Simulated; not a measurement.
# (ZnS)1(MgS)3 [0001] superlattice, started as wurtzite: phonon inputs changed

Which inputs matter for the phonons of (ZnS)1(MgS)3 [0001] superlattice, started as wurtzite, and which break the run?

Calculated with an electronic-structure code; DFT PBE, scalar-relativistic, plane waves, PAW.

The structure was built from a prototype and need not be the compound's stable phase.

## (1) Starting point

Symmetry: P3m1, No. 156, trigonal system. Conventional cell: a = 3.996 Å, b = 3.996 Å, c = 12.949 Å, α = 90.00°, β = 90.00°, γ = 120.00°. Nearest to Mg lie 4 S at 2.44 to 2.47 Å. Nearest to Mg lie 4 S at 2.45 to 2.47 Å. Nearest to Mg lie 4 S at 2.45 to 2.48 Å. Nearest to S lie 1 Zn at 2.36 Å and 3 Mg at 2.44 Å. Nearest to S lie 4 Mg at 2.45 to 2.47 Å. S has 4 Mg at 2.45 to 2.47 Å nearest. Farther neighbours and most contacts between anions are not listed.

Structure file:

```cif
data_structure
_symmetry_space_group_name_H-M 'P3m1'
_symmetry_Int_Tables_number 156
_cell_length_a 3.9958
_cell_length_b 3.9958
_cell_length_c 12.9486
_cell_angle_alpha 90.000
_cell_angle_beta 90.000
_cell_angle_gamma 120.000
_cell_volume 179.04
loop_
_atom_site_label
_atom_site_type_symbol
_atom_site_symmetry_multiplicity
_atom_site_Wyckoff_symbol
_atom_site_fract_x
_atom_site_fract_y
_atom_site_fract_z
_atom_site_occupancy
Mg1 Mg 1 c 0.66667 0.33333 0.24471 1
Mg2 Mg 1 b 0.33333 0.66667 0.49903 1
Mg3 Mg 1 c 0.66667 0.33333 0.75313 1
S1 S 1 b 0.33333 0.66667 0.18286 1
S2 S 1 c 0.66667 0.33333 0.43547 1
S3 S 1 b 0.33333 0.66667 0.68963 1
S4 S 1 c 0.66667 0.33333 0.94461 1
Zn1 Zn 1 b 0.33333 0.66667 0.00057 1
```

## (2) Linear response at the zone centre

The cell comes from relaxations at this level that are not shown. The zone centre is the only wavevector solved here; it holds the modes that light can see, as far as symmetry allows. The response to a homogeneous field gives the Born charges and the dielectric tensor, and its change with displacement the Raman tensors.

Input file input.yaml:

```yaml
crystal:
  lattice:
    - [3.9958020394, 0.0, 0.0]
    - [-1.9979010197, 3.4604660746, 0.0]
    - [0.0, 0.0, 12.9485548941]
  atoms:
    - { symbol: Mg, position: [0.6666666667, 0.3333333333, 0.2447114924] }
    - { symbol: Mg, position: [0.3333333333, 0.6666666667, 0.4990292321] }
    - { symbol: Mg, position: [0.6666666667, 0.3333333333, 0.7531254508] }
    - { symbol: S, position: [0.3333333333, 0.6666666667, 0.182858344] }
    - { symbol: S, position: [0.6666666667, 0.3333333333, 0.4354688144] }
    - { symbol: S, position: [0.3333333333, 0.6666666667, 0.6896333053] }
    - { symbol: S, position: [0.6666666667, 0.3333333333, 0.9446074875] }
    - { symbol: Zn, position: [0.3333333333, 0.6666666667, 0.0005658735] }
kpoints:
  mp_grid: { grid: [6, 6, 2] }
hamiltonian:
  xc: pbe
scf:
  occupations: { method: fixed }
output:
  eigenvalues: true
phonons:
  method: dfpt
  dielectric: true
  rigid_motions: translations
  raman: true
```

Launch:

```bash
$ dft run input.yaml --threads 4 --pin off --max-ram 14336MiB --backend cpu --events-out ev --progress --plain --runs-dir out
```

Numbers of over 12 decimals in the logs are rounded to 6 here.

What it wrote:

```text
Engine: dft, aarch64-unknown-linux-gnu
Pseudopotentials: kind: paw
Pseudopotential: Mg, paw, valence charge 10, recommended cutoff 420 eV (normal), Mg.paw
Pseudopotential: S, paw, valence charge 6, recommended cutoff 420 eV (normal), S.paw
Pseudopotential: Zn, paw, valence charge 12, recommended cutoff 420 eV (normal), Zn.paw
Functional definition: PBE
  parameter kappa = 0.804
  parameter beta = 0.066725
  exchange = pbe_x(kappa = kappa, mu = beta*pi^2/3)
  correlation = pbe_c(beta = beta)
Crystal: 8 atoms, lattice volume = 179.044 Å³
Basis set: ecut = 420 eV, 3523 PW (Γ), exchange–correlation on 54×54×180 points (8 copies of the dense FFT grid, shifted against one another)
Bands: 41, of which v1, the nominal top of the filled ones, is band 33 counted from 1 (32 counted from 0)
Symmetry: 6 space group operations
k-points: 26 of 72 (irreducible under 2 space group operations, time reversal used)
Non-local potential: Mg, projectors of the file, l = 0: 3, l = 1: 2, l = 2: 1
Non-local potential: S, projectors of the file, l = 0: 2, l = 1: 2, l = 2: 2
Non-local potential: Zn, projectors of the file, l = 0: 2, l = 1: 2, l = 2: 3, l = 3: 1
PAW form: soft (Blöchl's): semilocal exchange-correlation on the pseudo side does not see the compensation charge
PAW one-centre angular grid: Mg, 110 points (default); XC on 64 Gauss nodes
PAW one-centre angular grid: S, 110 points (default); XC on 64 Gauss nodes
PAW one-centre angular grid: Zn, 590 points (default); XC on 64 Gauss nodes
Initial density: superposition of atomic densities (neutral atoms: chi_scale 0, normalization atom), corrected by the library's trained network
Initial wavefunctions: pseudopotential atomic-orbital guess
Functional: x = pbe(κ = 0.804, μ = 0.219515), c = pbe(β = 0.066725)
SCF iter   1: F=—  HF=-12708.859186 eV  |F-HF|=—  |Δ(HF+E_count)|=         —  Δρ=7.58e-4  dr2=8.00e-3  ethr=1.77e-3  ⟨swp⟩=5.1  Hψ=3935  notcnv=0  defer=140
preconditioner: auto → Resta (q_TF=auto, 2.310 Å⁻¹)  ε∞=4.2  [insulator: Δε(μ)=2.610 eV  Ē_g=10.081 eV  n_scr=38 (ndim 8)  ℏωp=18.0 eV  f_vac=0.041  ε∞_Penn≈4.2]
SCF iter   2: F=—  HF=-12708.856544 eV  |F-HF|=—  |Δ(HF+E_count)|=   2.64e-3  Δρ=3.84e-4  dr2=1.76e-3  ethr=1.21e-5  ⟨swp⟩=2.4  Hψ=1902  notcnv=0  defer=156
SCF iter   3: F=—  HF=-12708.856138 eV  |F-HF|=—  |Δ(HF+E_count)|=   4.06e-4  Δρ=2.03e-4  dr2=2.10e-4  ethr=2.66e-6  ⟨swp⟩=2.2  Hψ=1239  notcnv=0  defer=156
SCF iter   4: F=—  HF=-12708.856107 eV  |F-HF|=—  |Δ(HF+E_count)|=   3.16e-5  Δρ=1.01e-4  dr2=2.78e-5  ethr=3.18e-7  ⟨swp⟩=2.0  Hψ=1780  notcnv=0  defer=156
SCF iter   5: F=—  HF=-12708.856106 eV  |F-HF|=—  |Δ(HF+E_count)|=   9.37e-7  Δρ=9.10e-5  dr2=8.96e-6  ethr=4.21e-8  ⟨swp⟩=2.0  Hψ=1438  notcnv=0  defer=120
SCF iter   6: F=—  HF=-12708.856105 eV  |F-HF|=—  |Δ(HF+E_count)|=   3.14e-7  Δρ=2.43e-5  dr2=1.33e-6  ethr=1.36e-8  ⟨swp⟩=2.0  Hψ=1437  notcnv=0  defer=88
SCF iter   7: F=—  HF=-12708.856137 eV  |F-HF|=—  |Δ(HF+E_count)|=   3.16e-5  Δρ=5.19e-6  dr2=7.24e-8  ethr=2.02e-9  ⟨swp⟩=2.0  Hψ=1486  notcnv=0  defer=75
SCF iter   8: F=—  HF=-12708.856137 eV  |F-HF|=—  |Δ(HF+E_count)|=   1.31e-7  Δρ=1.25e-6  dr2=3.98e-9  ethr=1.10e-10  ⟨swp⟩=2.0  Hψ=1542  notcnv=0  defer=75
SCF iter   9: F=—  HF=-12708.856137 eV  |F-HF|=—  |Δ(HF+E_count)|=   6.10e-9  Δρ=3.37e-7  dr2=2.98e-10  ethr=6.04e-12  ⟨swp⟩=2.0  Hψ=1540  notcnv=0  defer=75
SCF iter  10: F=-12708.856137 eV  HF=-12708.856137 eV  |F-HF|=0.00e0  |Δ(HF+E_count)|=  6.04e-10  Δρ=1.27e-7  dr2=3.06e-11  ethr=1.00e-12  ⟨swp⟩=14.4  Hψ=7184  notcnv=0
SCF 1 converged in 10 iterations: F = -12708.856137 eV  dr2 = 3.06e-11
  greatest PAW one-centre occupation: 1.000 electrons in one spin orbital (limit 2), on the Mg atom at site 0 (counted from 0), in its partial waves of l = 0
DFPT response loops at Γ: preconditioner auto → Resta (q_TF=auto, 2.310 Å⁻¹)  ε∞=4.8 (no band partly filled); β = 1.00, the filter's whole step (`scf.mixing.beta` (0.50) is not read by the response loops at its default; to damp them type it under 1.00, their step now; it binds the ground state too); Broyden in place of MSR1
── the response to a field inside a basis, on 10×10×4 k-points: an SCF that follows is theirs, and a resumed run solves both again ──
Bands: 34, of which v1, the nominal top of the filled ones, is band 33 counted from 1 (32 counted from 0)
k-points: 110
Initial density: handed on by an earlier stage of this run
Initial wavefunctions: pseudopotential atomic-orbital guess (no wavefunctions were taken with the density)
Eigensolver: Dense (110 Hₖ)
SCF iter   1: F=—  HF=-12708.748494 eV  |F-HF|=—  |Δ(HF+E_count)|=         —  Δρ=3.47e-4  dr2=7.12e-5  ethr=1.00e-1
preconditioner: auto → Resta (q_TF=auto, 2.310 Å⁻¹)  ε∞=5.3  [insulator: Δε(μ)=2.749 eV  Ē_g=8.626 eV  n_scr=38 (ndim 8)  ℏωp=18.0 eV  f_vac=0.042  ε∞_Penn≈5.3]
SCF iter   2: F=—  HF=-12708.748542 eV  |F-HF|=—  |Δ(HF+E_count)|=   4.76e-5  Δρ=1.79e-4  dr2=1.98e-5  ethr=1.08e-7
SCF iter   3: F=—  HF=-12708.748566 eV  |F-HF|=—  |Δ(HF+E_count)|=   2.35e-5  Δρ=7.57e-5  dr2=5.86e-6  ethr=3.01e-8
SCF iter   4: F=—  HF=-12708.748563 eV  |F-HF|=—  |Δ(HF+E_count)|=   2.29e-6  Δρ=1.32e-5  dr2=3.65e-7  ethr=8.88e-9
SCF iter   5: F=—  HF=-12708.748563 eV  |F-HF|=—  |Δ(HF+E_count)|=   2.07e-7  Δρ=3.65e-6  dr2=3.78e-8  ethr=5.54e-10
SCF iter   6: F=—  HF=-12708.748563 eV  |F-HF|=—  |Δ(HF+E_count)|=   4.37e-8  Δρ=1.02e-6  dr2=2.37e-9  ethr=5.72e-11
SCF iter   7: F=—  HF=-12708.748563 eV  |F-HF|=—  |Δ(HF+E_count)|=   4.51e-9  Δρ=2.97e-7  dr2=2.26e-10  ethr=3.59e-12
SCF iter   8: F=-12708.748563 eV  HF=-12708.748563 eV  |F-HF|=1.46e-11  |Δ(HF+E_count)|=  2.56e-10  Δρ=9.68e-8  dr2=1.66e-11  ethr=1.00e-12
SCF 1 converged in 8 iterations: F = -12708.748563 eV  dr2 = 1.66e-11
  greatest PAW one-centre occupation: 1.000 electrons in one spin orbital (limit 2), on the Mg atom at site 2 (counted from 0), in its partial waves of l = 0
DFPT response loops at Γ: preconditioner auto → Resta (q_TF=auto, 2.310 Å⁻¹)  ε∞=4.7 (no band partly filled); β = 1.00, the filter's whole step (`scf.mixing.beta` (0.50) is not read by the response loops at its default; to damp them type it under 1.00, their step now; it binds the ground state too); Broyden in place of MSR1
DFPT response loops at Γ: mixed as the last ones told, above
WARN: field response: ε∞ stands inside a basis, on 10×10×4 points; the force constants stand on the 6×6×2 k-mesh, whose period is 12.01 times the interband length at k = (0.0000, 0.0000, 0.0000), direct gap 2.653 eV, under 14: take them and everything formed from them as unconverged, and compare with a denser kpoints.mp_grid
SCF converged after 10 iterations
[...]
k-point 2: bands = [... 29 lower, 3.0081, 3.1289, 3.4828, 3.5167, 7.3834, 8.3507, 8.9907, 9.1675, ... 4 higher]
  k-point 25: bands = [... 29 lower, 2.4152, 2.5468, 2.8668, 2.9664, 8.1821, 8.6788, 9.0762, 9.3690, ... 4 higher]
--- Phonons (Γ-DFPT): 16 representative perturbations + reference, on 26 of 72 k-points (Σ response iterations 52) ---
  k mesh reduced under 2 symmetry operations, with k and −k counted as one. Each operation leaves every solved perturbation unchanged. A smaller set is not considered because the run solves the response to a homogeneous field
  ASR residual: 2.329e-4 → 0.000e0 eV/Å²; symmetrization residual: 2.348e-5 eV/Å²
  ASR residual per site (eV/Å²): 1.79e-4 7.40e-5 2.33e-4 4.64e-5 1.85e-5 4.20e-5 7.79e-5 1.28e-4
  Γ frequencies (cm⁻¹): 0.00 0.00 0.00 55.76 55.76 67.72 67.72 82.42 82.42 137.74 171.02 223.97 223.97 245.88 293.52 318.79 330.20 330.20 332.89 332.89 342.12 342.12 364.29 386.28
  ε∞ (high-frequency dielectric tensor):
        4.484792    -0.000000    -0.000000
       -0.000000     4.484792     0.000000
       -0.000000     0.000000     4.436397
  ε⁰ (static dielectric tensor: ions relaxed, cell fixed):
        7.519419    -0.000000    -0.000000
       -0.000000     7.519419     0.000000
       -0.000000     0.000000     7.604102
  ε⁰ − ε∞ (ionic part):
        3.034627    -0.000000     0.000000
       -0.000000     3.034627     0.000000
        0.000000     0.000000     3.167705
  softest optical mode at Γ: 55.76 cm⁻¹; the repairs (sum rule, projections) moved no ω² at Γ by more than (2.99 cm⁻¹)²
  Born effective charges Z* (e; rows j = field, columns β = displacement):
    site 0:
         1.86102   -0.00000   -0.00000
         0.00000    1.86102    0.00000
        -0.00000    0.00000    2.01616
    site 1:
         1.87271   -0.00000   -0.00000
        -0.00000    1.87271    0.00000
        -0.00000    0.00000    2.11421
    site 2:
         1.85249   -0.00000   -0.00000
         0.00000    1.85249    0.00000
        -0.00000    0.00000    2.09000
    site 3:
        -1.79988   -0.00000    0.00000
         0.00000   -1.79988   -0.00000
         0.00000   -0.00000   -1.96787
    site 4:
        -1.87896    0.00000    0.00000
        -0.00000   -1.87896   -0.00000
         0.00000   -0.00000   -2.10807
    site 5:
        -1.87504   -0.00000    0.00000
         0.00000   -1.87504   -0.00000
         0.00000   -0.00000   -2.10622
    site 6:
        -2.17838    0.00000    0.00000
         0.00000   -2.17838   -0.00000
         0.00000   -0.00000   -1.74933
    site 7:
         2.14605    0.00000   -0.00000
        -0.00000    2.14605    0.00000
        -0.00000    0.00000    1.71112
  Z* charge neutrality: 1.241e-2 e pre-enforcement
  solved inside a basis spanned on kpoints, on 10×10×4 k-points transformed towards the longest dipole: ε∞ is read to err by 2.0e-2, Z* by 1.7e-2 e (field_mesh: kpoints solves on kpoints); Z* is corrected for what the basis lacks
  Raman tensors (in the event stream and the table raman_tensors.tsv): an entry may err by 2.3e-1 Å², one of the second-order susceptibility by 5.0e-1 pm/V (basis, points and sum rule); their sum over the sites missed zero by 8.966e-4 Å² ahead of its enforcement
  optical modes at Γ without the LO–TO term, one row a degenerate level:
      ω (cm⁻¹)  modes    IR ((D/Å)²/amu)  static Raman (Å⁴/amu)  depolarisation
         55.76      2             0.0163                 0.2031           0.750
         67.72      2             0.0023                 0.5375           0.750
         82.42      2             0.0137                 0.7108           0.750
        137.74      1             0.0582                 0.9130           0.098
        171.02      1             0.0101                 0.7744           0.215
        223.97      2             9.7670                 3.5580           0.750
        245.88      1             1.6901                 3.5577           0.016
        293.52      1             8.5037                 4.8390           0.677
        318.79      1            11.8710                 1.1666           0.745
        330.20      2             0.0842                 4.6719           0.750
        332.89      2            19.4825                 5.0027           0.750
        342.12      2            15.2654                 2.7361           0.750
        364.29      1             2.5221                 2.4607           0.549
        386.28      1             0.0048                 3.5517           0.079
  optical modes at Γ + LO–TO along q̂ = [1.0000, 0.0000, 0.0000]:
      ω (cm⁻¹)  modes    IR ((D/Å)²/amu)  static Raman (Å⁴/amu)  depolarisation
         55.76      1             0.0082                 0.1016           0.750
         55.87      1             0.0028                 0.0867           0.750
         67.72      1             0.0011                 0.2687           0.750
         67.74      1             0.0004                 0.2730           0.750
         82.42      1             0.0069                 0.3554           0.750
         82.48      1             0.0023                 0.3519           0.750
        137.74      1             0.0582                 0.9130           0.098
        171.02      1             0.0101                 0.7744           0.215
        223.97      1             4.8835                 1.7790           0.750
        239.32      1             1.3883                 0.4679           0.750
        245.88      1             1.6901                 3.5577           0.016
        293.52      1             8.5037                 4.8390           0.677
        318.79      1            11.8710                 1.1666           0.745
        330.20      1             0.0421                 2.3360           0.750
        330.20      1             0.0001                 2.3472           0.750
        332.89      1             9.7413                 2.5013           0.750
        337.86      1             0.0791                 1.6552           0.750
        342.12      1             7.6327                 1.3681           0.750
        364.29      1             2.5221                 2.4607           0.549
        386.28      1             0.0048                 3.5517           0.079
        407.24      1            20.8426                 8.3625           0.750
  optical modes at Γ + LO–TO along q̂ = [0.0000, 1.0000, 0.0000]:
      ω (cm⁻¹)  modes    IR ((D/Å)²/amu)  static Raman (Å⁴/amu)  depolarisation
         55.76      1             0.0082                 0.1016           0.750
         55.87      1             0.0028                 0.0867           0.750
         67.72      1             0.0011                 0.2687           0.750
         67.74      1             0.0004                 0.2730           0.750
         82.42      1             0.0069                 0.3554           0.750
[...]
optical modes at Γ + LO–TO along q̂ = [0.0000, 0.0000, 1.0000]:
      ω (cm⁻¹)  modes    IR ((D/Å)²/amu)  static Raman (Å⁴/amu)  depolarisation
[...]
82.42      2             0.0137                 0.7108           0.750
        138.03      1             0.0161                 0.8210           0.098
        171.06      1             0.0024                 0.7410           0.217
        223.97      2             9.7670                 3.5580           0.750
        249.10      1             0.2020                 2.9018           0.000
        302.65      1             0.3396                 2.0105           0.603
        330.20      2             0.0842                 4.6719           0.750
        332.89      2            19.4825                 5.0027           0.750
        342.12      2            15.2654                 2.7361           0.750
        354.58      1             1.7770                 0.5864           0.128
        386.25      1             0.0196                 3.8901           0.108
        409.53      1            22.3032                15.7260           0.742
[key lines of the parts left out:]
Free energy (F): -12708.856137 eV
Fermi energy:    3.693340 eV
```

The job ended after 21 min (4 threads of Arm Neoverse V1, shared host; peak memory 3.6 GiB; 81 min of CPU time).

Numbers from this step:

| Property | Result |
| --- | --- |
| gap on the k-mesh | 2.653 eV |
| volume per atom | 22.38 Å³ |
| sum-rule residual before enforcement | 2.33e-4 eV/Å² |
| miss of the charge sum rule | 0.01241 e |
| estimated error of the dielectric tensor | 0.02014 |
| estimated error of the Born charges | 0.01686 e |
| point group | 3m |
| highest optical mode at the zone centre (no LO-TO term) | 386.3 cm⁻¹ |
| lowest optical zone-centre mode | 55.76 cm⁻¹ |
| mean high-frequency dielectric constant | 4.469 |
| largest Born charge (third of the trace) | -2.035 e |
| mean static dielectric constant | 7.548 |
| top of the zone-centre spectrum with the field | 409.5 cm⁻¹ |

Without the LO-TO term. Patterns of degenerate modes are one choice out of their space. The modes at Γ (shares of kinetic energy by element, %):

```
mode  frequency (cm⁻¹)  symmetry  Mg %  S %  Zn %
   1               0.0  acoustic    27   48    25
   2               0.0  acoustic    27   48    25
   3               0.0  acoustic    27   48    25
   4              55.8         E    22   42    36
   5              55.8         E    22   42    36
   6              67.7         E    43   55     2
   7              67.7         E    43   55     2
   8              82.4         E    39   51    10
   9              82.4         E    39   51    10
  10             137.7        A1    18   37    44
  11             171.0        A1    43   57     0
  12             224.0         E     0   72    28
  13             224.0         E     0   72    28
  14             245.9        A1    30   48    21
  15             293.5        A1    12   82     6
  16             318.8        A1    58   42     0
  17             330.2         E    56   44     0
  18             330.2         E    56   44     0
  19             332.9         E    57   43     0
  20             332.9         E    57   43     0
  21             342.1         E    56   44     0
  22             342.1         E    56   44     0
  23             364.3        A1    55   42     3
  24             386.3        A1    56   44     0
```

Displacements in mode 4 (55.8 cm⁻¹), the largest set to 1:
```
Mg1  0.09  0.07  0.00
Mg2 -1.00 -0.80  0.00
Mg3 -0.57 -0.46  0.00
S4   0.14  0.11  0.00
S5  -0.98 -0.79  0.00
S6  -0.61 -0.49  0.00
S7   0.75  0.60  0.00
Zn8  0.89  0.71  0.00
```

Displacements in mode 24 (386.3 cm⁻¹), the largest set to 1:
```
Mg1  0.00  0.00 -0.96
Mg2  0.00  0.00  0.09
Mg3  0.00  0.00  1.00
S4   0.00  0.00  0.53
S5   0.00  0.00  0.54
S6   0.00  0.00 -0.50
S7   0.00  0.00 -0.56
Zn8  0.00  0.00 -0.04
```

Before it was imposed, the acoustic sum rule was missed by 2.3e-4 eV/Å² and the charge sum rule by 0.012 e. Small misses are needed for a sound result but don't prove that mesh and cutoff are converged. The lowest optical mode is real, 55.8 cm⁻¹.

The log warns of the k mesh: “the force constants stand on the 6×6×2 k-mesh, whose period is 12.01 times the interband length at k = (0.0000, 0.0000, 0.0000), direct gap 2.653 eV, under 14: take them and everything formed from them as unconverged”.

[end of part 1 of 2]

[Logs are printed without paths, hosts, clocks, repeated set-up lines and the standing remarks that a program may print on its own settings, such as how far it seeks lower states.]

[Hosts, paths, dates, database ids (printed as entryN), source tags and the programs' standing remarks are cut or masked in the printed files.]
